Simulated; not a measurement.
# HfC/BP/TaC: conductance against the thickness of the layer, part 6 of 6

Aim: the conductance of HfC/BP/TaC junctions as the barrier thickens. The lower electrode is HfC rock salt(111), the upper one TaC rock salt(111); the barrier is BP zinc blende(111) (whole bilayers). In the first transport cell, after relaxation, the nearest pair of electrode and barrier is C–P at 2.42 Å, at a slant, at the lower face and C–B at 2.90 Å, at a slant, too long for a bond, at the upper one. A gap without bonds adds to the barrier. All share a net of side 3.217 Å, which strains the lower electrode by -2.2 %, the upper one by +1.6 % and the barrier by +0.0 %, against typed lattice constants near PBE's. The first steps treat the bulk electrodes alone.

PBE DFT, plane waves, PAW files (the session's first sound run).

So far, transmission at the Fermi level (a spin, zone mean): step 5 (T(E) of the junction) 0.0307; step 6 (conductance on a fine mesh, atomic planes in the barrier 4, gap between the …) 0.0343; step 7 (conductance, 36 atoms) 0.0277; step 9 (conductance, atomic planes in the barrier 10, gap between the electrodes 14.98 Å) 0.00370.

The structure was built from a prototype and need not be the compound's stable phase.

### Step 13. A check of the settings, 36 atoms

This step: PBE DFT, plane waves, PAW files; ballistic transmission by layer matching between semi-infinite leads; changed: magnetization = {"spin_polarized": true}.

System of this step: HfC/BP/TaC. The cell holds 36 atoms: 16 C, 7 Hf, 3 P, 3 B and 7 Ta. Its edges and angles: a = 3.217 Å, b = 3.217 Å, c = 60.002 Å, α = 90.0°, β = 90.0°, γ = 120.0°. Regions: left electrode, 15 atoms (8 C and 7 Hf); barrier, 6 atoms (3 P and 3 B); right electrode, 15 atoms (8 C and 7 Ta). Vacuum lies along c.

This run repeats an earlier one, its twin (the spectrum run, 6 atomic planes between the electrodes), with two settings changed (starting moments or atoms, magnetization.spin_polarized; files written aside). It is meant to test how the run responds and whether spin polarisation matters. Where the input is shown as a difference, that is against the step before, not the twin.

The input, input.yaml:

```yaml
crystal:
  lattice:
    - [3.217, 0.0, 0.0]
    - [-1.6085, 2.786003724, 0.0]
    - [0.0, 0.0, 60.0024407756]
  atoms:
    - { symbol: C, position: [0.66666667, 0.33333333, 0.1166619209], spin: -4.0 }
    - { symbol: Hf, position: [0.0, 0.0, 0.1392967489], spin: 2.0 }
    - { symbol: C, position: [0.33333333, 0.66666667, 0.1619315769], spin: 4.0 }
    - { symbol: Hf, position: [0.66666667, 0.33333333, 0.1845664049], spin: -1.0 }
    - { symbol: C, position: [0.0, 0.0, 0.2072012329], spin: -2.0 }
    - { symbol: Hf, position: [0.33333333, 0.66666667, 0.2298360609], spin: -1.0 }
    - { symbol: C, position: [0.66666667, 0.33333333, 0.2524708889], spin: 1.0 }
    - { symbol: Hf, position: [0.0, 0.0, 0.2751057169], spin: -4.0 }
    - { symbol: C, position: [0.33333333, 0.66666667, 0.2977405449], spin: 1.0 }
    - { symbol: Hf, position: [0.66666667, 0.33333333, 0.3203753729], spin: 2.0 }
    - { symbol: C, position: [0.0, 0.0, 0.3430102009], spin: -1.0 }
    - { symbol: Hf, position: [0.33333333, 0.66666667, 0.3656450289], spin: -4.0 }
    - { symbol: C, position: [0.66666667, 0.33333333, 0.3882798569], spin: -4.0 }
    - { symbol: Hf, position: [0.0, 0.0, 0.4109146849], spin: -2.0 }
    - { symbol: C, position: [0.33333333, 0.66666667, 0.4297617031], spin: 2.0 }
    - { symbol: P, position: [0.66666667, 0.33333333, 0.4554875449], spin: -4.0 }
    - { symbol: B, position: [0.0, 0.0, 0.4679500127], spin: 1.0 }
    - { symbol: P, position: [0.0, 0.0, 0.5008526181], spin: -2.0 }
    - { symbol: B, position: [0.33333333, 0.66666667, 0.5117059255], spin: -2.0 }
    - { symbol: P, position: [0.33333333, 0.66666667, 0.5453672087], spin: -4.0 }
    - { symbol: B, position: [0.66666667, 0.33333333, 0.5532179938], spin: -1.0 }
    - { symbol: C, position: [0.0, 0.0, 0.5903602877], spin: 1.0 }
    - { symbol: Ta, position: [0.33333333, 0.66666667, 0.6066223035], spin: -1.0 }
    - { symbol: C, position: [0.66666667, 0.33333333, 0.6279081324], spin: 0.5 }
    - { symbol: Ta, position: [0.0, 0.0, 0.6491939613], spin: -4.0 }
    - { symbol: C, position: [0.33333333, 0.66666667, 0.6704797902], spin: -0.5 }
    - { symbol: Ta, position: [0.66666667, 0.33333333, 0.6917656191], spin: 0.5 }
    - { symbol: C, position: [0.0, 0.0, 0.713051448], spin: 4.0 }
    - { symbol: Ta, position: [0.33333333, 0.66666667, 0.7343372768], spin: 2.0 }
    - { symbol: C, position: [0.66666667, 0.33333333, 0.7556231057], spin: -1.0 }
    - { symbol: Ta, position: [0.0, 0.0, 0.7769089346], spin: 0.5 }
    - { symbol: C, position: [0.33333333, 0.66666667, 0.7981947635], spin: -1.0 }
    - { symbol: Ta, position: [0.66666667, 0.33333333, 0.8194805924], spin: 2.0 }
    - { symbol: C, position: [0.0, 0.0, 0.8407664213], spin: 2.0 }
    - { symbol: Ta, position: [0.33333333, 0.66666667, 0.8620522502], spin: 1.0 }
    - { symbol: C, position: [0.66666667, 0.33333333, 0.8833380791], spin: -4.0 }
kpoints:
  mp_grid: { grid: [12, 12, 1] }
scf:
  occupations: { method: fermi_dirac, width: 0.1 }
  max_iter: 150
hamiltonian:
  xc: pbe
output:
  transmission:
    kmesh: [12, 12]
    e_range: [-2.5, 2.5]
    de: 0.1
    leads: [[6, 8], [28, 30]]
  dos: { projected: true, e_range: [-6, 5], de: 0.05 }
  write_potential: true
  write_density: true
  volumetric_format: npy
magnetization:
  spin_polarized: true
```

Launch:

```
$ dft run input.yaml --threads 4 --pin off --max-ram 10240MiB --backend cpu --events-out ev --progress --plain --runs-dir out
```

Numbers of over 12 decimals in the logs are rounded to 6 here.

Output:

```text
Error: inconsistent input (output.transmission.leads, crystal): the sites of the lead [6, 8] differ in their species, or no multiple of their step up to half the cell repeats the moments and Hubbard potentials there.
List the leads and leave barriers out. Name each by two sites of one ion a step apart, counted from 0. A search, which can't tell a lead from a barrier or a film with its gap, finds:
  [0, 0]  C16Hf7P3B3Ta7, period 60.0024 Å from a height of 0.00 Å
```

It took 0.06 s on 4 threads of Intel Xeon 6975P-C (Granite Rapids), shared host; peak memory 0.11 GiB.

The input was rejected at the start.

The program's message: “Error: inconsistent input (output.transmission.leads, crystal): the sites of the lead [6, 8] differ in their species, or no multiple of their step up to half the cell repeats the moments and Hubbard p …”

### Step 14. The same cell, other settings, 34 atoms

This step: PBE DFT, plane waves, PAW files; ballistic transmission by layer matching between semi-infinite leads; changed: output.transmission.kmesh = [8, 8].

System of this step: HfC/BP/TaC. The cell holds 34 atoms: 16 C, 7 Hf, 2 P, 2 B and 7 Ta. Its edges and angles: a = 3.217 Å, b = 3.217 Å, c = 57.331 Å, α = 90.0°, β = 90.0°, γ = 120.0°. Regions: left electrode, 15 atoms (8 C and 7 Hf); barrier, 4 atoms (2 P and 2 B); right electrode, 15 atoms (8 C and 7 Ta). Vacuum lies along c.

This run repeats an earlier one, its twin (the conductance run, 4 atomic planes between the electrodes), with one setting changed (output.transmission.kmesh; files written aside). It is meant to test whether the mesh across the current is converged. Where the input is shown as a difference, that is against the step before, not the twin.

The input, input.yaml:

```yaml
crystal:
  lattice:
    - [3.217, 0.0, 0.0]
    - [-1.6085, 2.786003724, 0.0]
    - [0.0, 0.0, 57.3314566921]
  atoms:
    - { symbol: C, position: [0.66666667, 0.33333333, 0.1220970197] }
    - { symbol: Hf, position: [0.0, 0.0, 0.1457863695] }
    - { symbol: C, position: [0.33333333, 0.66666667, 0.1694757192] }
    - { symbol: Hf, position: [0.66666667, 0.33333333, 0.1931650689] }
    - { symbol: C, position: [0.0, 0.0, 0.2168544186] }
    - { symbol: Hf, position: [0.33333333, 0.66666667, 0.2405437683] }
    - { symbol: C, position: [0.66666667, 0.33333333, 0.264233118] }
    - { symbol: Hf, position: [0.0, 0.0, 0.2879224677] }
    - { symbol: C, position: [0.33333333, 0.66666667, 0.3116118174] }
    - { symbol: Hf, position: [0.66666667, 0.33333333, 0.3353011671] }
    - { symbol: C, position: [0.0, 0.0, 0.3589905168] }
    - { symbol: Hf, position: [0.33333333, 0.66666667, 0.3826798665] }
    - { symbol: C, position: [0.66666667, 0.33333333, 0.4063692162] }
    - { symbol: Hf, position: [0.0, 0.0, 0.4300585659] }
    - { symbol: C, position: [0.33333333, 0.66666667, 0.4497836376] }
    - { symbol: P, position: [0.66666667, 0.33333333, 0.4767080067] }
    - { symbol: B, position: [0.0, 0.0, 0.4897510816] }
    - { symbol: P, position: [0.0, 0.0, 0.5241865686] }
    - { symbol: B, position: [0.33333333, 0.66666667, 0.5324031097] }
    - { symbol: C, position: [0.66666667, 0.33333333, 0.5712758057] }
    - { symbol: Ta, position: [0.0, 0.0, 0.5882954437] }
    - { symbol: C, position: [0.33333333, 0.66666667, 0.6105729466] }
    - { symbol: Ta, position: [0.66666667, 0.33333333, 0.6328504494] }
    - { symbol: C, position: [0.0, 0.0, 0.6551279522] }
    - { symbol: Ta, position: [0.33333333, 0.66666667, 0.677405455] }
    - { symbol: C, position: [0.66666667, 0.33333333, 0.6996829578] }
    - { symbol: Ta, position: [0.0, 0.0, 0.7219604606] }
    - { symbol: C, position: [0.33333333, 0.66666667, 0.7442379634] }
    - { symbol: Ta, position: [0.66666667, 0.33333333, 0.7665154662] }
    - { symbol: C, position: [0.0, 0.0, 0.788792969] }
    - { symbol: Ta, position: [0.33333333, 0.66666667, 0.8110704718] }
    - { symbol: C, position: [0.66666667, 0.33333333, 0.8333479746] }
    - { symbol: Ta, position: [0.0, 0.0, 0.8556254774] }
    - { symbol: C, position: [0.33333333, 0.66666667, 0.8779029803] }
kpoints:
  mp_grid: { grid: [12, 12, 1] }
scf:
  occupations: { method: fermi_dirac, width: 0.1 }
  max_iter: 150
hamiltonian:
  xc: pbe
output:
  transmission:
    kmesh: [8, 8]
    e_range: [-0.26, 0.27]
    de: 0.0375
    leads: [[6, 8], [26, 28]]
```

Output:

```text
[...]
Crystal: 34 atoms, lattice volume = 513.837 Å³
Basis set: ecut = 420 eV, 10199 PW (Γ)
Bands: 212, of which v1, the nominal top of the filled ones, is band 177 counted from 1 (176 counted from 0)
Symmetry: 6 space group operations
[...]
k-points: 19 of 144 (time reversal used)
[...]
SCF iter   1: F=—  HF=-185422.086610 eV  |F-HF|=—  |Δ(HF+E_count)|=         —  Δρ=2.54e-2  dr2=5.25e2  ethr=1.77e-3  ⟨swp⟩=7.0  Hψ=17667  notcnv=0  defer=102
[...]
SCF iter  10: F=-185420.460612 eV  HF=-185420.460612 eV  |F-HF|=9.54e-8  |Δ(HF+E_count)|=   1.63e-8  Δρ=1.80e-6  dr2=9.40e-8  ethr=2.83e-11  ⟨swp⟩=18.7  Hψ=22673  notcnv=0
SCF 1 converged in 10 iterations: F = -185420.460612 eV  dr2 = 9.40e-8
[...]
transmission: 43 of 430 steps passed
transmission: 86 of 430 steps passed
[...]
transmission: 430 of 430 steps passed
SCF converged after 10 iterations
Free energy (F): -185420.460612 eV
[...]
Internal energy: -185420.084993 eV  (E = F + TS)
E sigma→0 (E₀):  -185420.272802 eV
Entropy (-TS):   -0.375619 eV (-11.048 meV/atom)
Fermi energy:    12.313001 eV
[...]
--- Band table (eV; the first three rows and the last of 19) ---
  k-point 0: bands = [... 173 lower, 12.4596, 12.4596, 12.5688, 12.5816, 12.5816, 12.8466, 12.9339, 12.9339, ... 31 higher]
  k-point 1: bands = [... 173 lower, 12.2673, 12.5539, 12.6768, 12.7172, 12.7222, 12.8859, 12.9048, 13.0363, ... 31 higher]
  k-point 2: bands = [... 173 lower, 12.0089, 12.1992, 12.3483, 12.4028, 12.5871, 12.6952, 12.7297, 12.8926, ... 31 higher]
  k-point 18: bands = [... 173 lower, 11.6883, 11.7020, 12.1131, 12.9861, 13.0023, 13.0108, 13.2585, 13.3419, ... 31 higher]
--- Transmission ---
  basis      : 85 plane waves across, 43 finite elements along
  points     : 10, standing for a mesh of 8 x 8
[...]
filled         : 61.9 meV over the level at which it is neutral
    channels       : 4.218750e-1 a spin
[...]
slowest decay  : 0.1142 /Å at (0.3750, 0.1250)
[...]
filled         : 7.4 meV over the level at which it is neutral
    channels       : 1.406250e0 a spin
[...]
junction   : crystal 0 to crystal 1, 16.36 to 41.28 Å
    transmission   : 6.837860e-2 a spin
[...]
resistance     : 1.5199e-2 Ω µm² beyond half of each lead's own
```

Elapsed: 53 s, on 4 threads; peak memory 3.3 GiB.

Residual by cycle:

cycle, log10 residual and a bar from the least value:
```
        1        2.7 ##############################
        2        1.5 ##########################
        3       -0.1 #####################
        4       -1.3 ##################
        5       -2.8 #############
        6       -3.1 ############
        7       -3.9 ##########
        8       -5.0 ######
        9       -6.1 ###
       10       -7.0
```

The run finished with changed settings (output.transmission.kmesh = [8, 8]); it serves as a test.

The conductance is 5.9e13 S/m² against 3.0e13 S/m² in the twin: a change of +94 %, at 0.61 times the CPU time.

The two runs compared:

```
                                           quantity  this run  sound run  difference
transmission at the Fermi level (a spin, zone mean)  0.068379   0.034259      0.0341
                         channels of the lower lead   0.42188    0.30333       0.119
                         channels of the upper lead    1.4062     1.3133      0.0929
     ballistic conductance of the lower lead (S/m²)  3.682e14   2.559e14      1.1e14
     ballistic conductance of the upper lead (S/m²)  1.216e15   1.124e15      9.2e13
                        junction conductance (S/m²)  5.894e13   3.041e13      2.9e13
   resistance-area product beyond the leads (Ω um²)  0.015199   0.030481     -0.0153
```

The two runs differ clearly in the resistance-area product beyond the leads: 0.0152 Ω um² against 0.0305 Ω um².

### Step 15. What came out

```
1/G at 6.97 Å gap : 0.0329 Ω um²
1/G at 17.6 Å gap : 0.525 Ω um²
decay constant β  : 0.28 Å⁻¹
```

**Reading.** A fit of ln G against d gives β = 0.28 Å⁻¹, and step by step the slopes are 0.07, 0.49, 0.28 and 0.20 Å⁻¹. They differ by more than a fifth, so the fit is an average; how much of this is a real bend and how much error of the runs wasn't traced. A transmission of 0.031 across 9.6 Å is too high for tunnelling deep in a gap, so the spacer works as a low barrier at best. The program's largest error estimate on these conductances is 79 %, from the leads' potential steps, in the run that gave 6.8e12 S/m². In 5 of these 5 runs a lead's potential steps by more than 25 meV, which the program flags as too much. No spin-orbit coupling, phonons, disorder or image charges enter; the interfaces are ordered, one cell wide and lattice-matched by strain. Semilocal gaps are too small, which can bring a band edge of the barrier nearer to the Fermi level than it is.

[Logs are printed without paths, hosts, clocks, repeated set-up lines and the standing remarks that a program may print on its own settings, such as how far it seeks lower states.]

[Hosts, paths, dates, database ids (printed as entryN), source tags and the programs' standing remarks are cut or masked in the printed files.]
